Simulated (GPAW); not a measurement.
Entries from a set of simulations; values are calculated unless marked as measured.

```cif
data_pd16cn
_symmetry_space_group_name_H-M 'P 1'
_symmetry_Int_Tables_number 1
_cell_length_a 9.0000
_cell_length_b 9.0000
_cell_length_c 42.3729
_cell_angle_alpha 90.000
_cell_angle_beta 90.000
_cell_angle_gamma 90.000
_cell_volume 3432.20
loop_
_atom_site_label
_atom_site_type_symbol
_atom_site_fract_x
_atom_site_fract_y
_atom_site_fract_z
_atom_site_occupancy
Pd1 Pd 0.50000 0.50000 0.02950 1
Pd2 Pd 0.50000 0.50000 0.08850 1
Pd3 Pd 0.50000 0.50000 0.14750 1
Pd4 Pd 0.50000 0.50000 0.20650 1
Pd5 Pd 0.50000 0.50000 0.26550 1
Pd6 Pd 0.50000 0.50000 0.32450 1
Pd7 Pd 0.50000 0.50000 0.38350 1
Pd8 Pd 0.50000 0.50000 0.44066 1
C9 C 0.50000 0.50000 0.48531 1
N10 N 0.50000 0.50000 0.51347 1
Pd11 Pd 0.50000 0.50000 0.55960 1
Pd12 Pd 0.50000 0.50000 0.61650 1
Pd13 Pd 0.50000 0.50000 0.67550 1
Pd14 Pd 0.50000 0.50000 0.73450 1
Pd15 Pd 0.50000 0.50000 0.79350 1
Pd16 Pd 0.50000 0.50000 0.85250 1
Pd17 Pd 0.50000 0.50000 0.91150 1
Pd18 Pd 0.50000 0.50000 0.97050 1
_calc_subject 'Ballistic transport through CN in line between two Pd chains, from relaxation to T(E)'
_calc_method 'GPAW LCAO, PAW setups; Landauer transmission from Green's functions with principal layers (ASE), zero bias (and 2 further levels or steps)'
_calc_program 'GPAW 26.7.0'
_calc_settings_of_one_run 'DZP basis, PBE, grid spacing 0.18 Å, smearing width 0.1 eV, energies (-2, 2, 0.025) eV, broadening 0.0001 eV, 1×1×2 SCF mesh, 9 k-points along the leads, period 12.5 Å, temperature 300 K, bias (0.1, 0.2, 0.5, 1, 1.5, 2) V'
_calc_cost '7 runs, 2.8 h in all on 1 thread of Arm Neoverse V1, shared host (the runs of this entry)'
_calc_notes 'The leads kept an estimated spacing and the cell its length, so the junction may be under some tension or compression. The geometry comes from the orbital basis, which tends to overbind, and kept the symmetry of the start, so a structure of lower symmetry may lie lower. The run had no spin polarisation, so a magnetic state, which chains and small molecules with open shells often have, wasn’t tested. The currents use the zero-bias T(E) throughout, which holds only while the bias is small against the distance to the nearest feature.'
_calc_conductance '1.88 G₀'
_calc_transmission_at_the_fermi_level_mean_of_the_spins '1.94'
```

[Logs are printed without paths, hosts, clocks, repeated set-up lines and the standing remarks that a program may print on its own settings, such as how far it seeks lower states.]

[Hosts, paths, dates, database ids (printed as entryN), source tags and the programs' standing remarks are cut or masked in the printed files.]
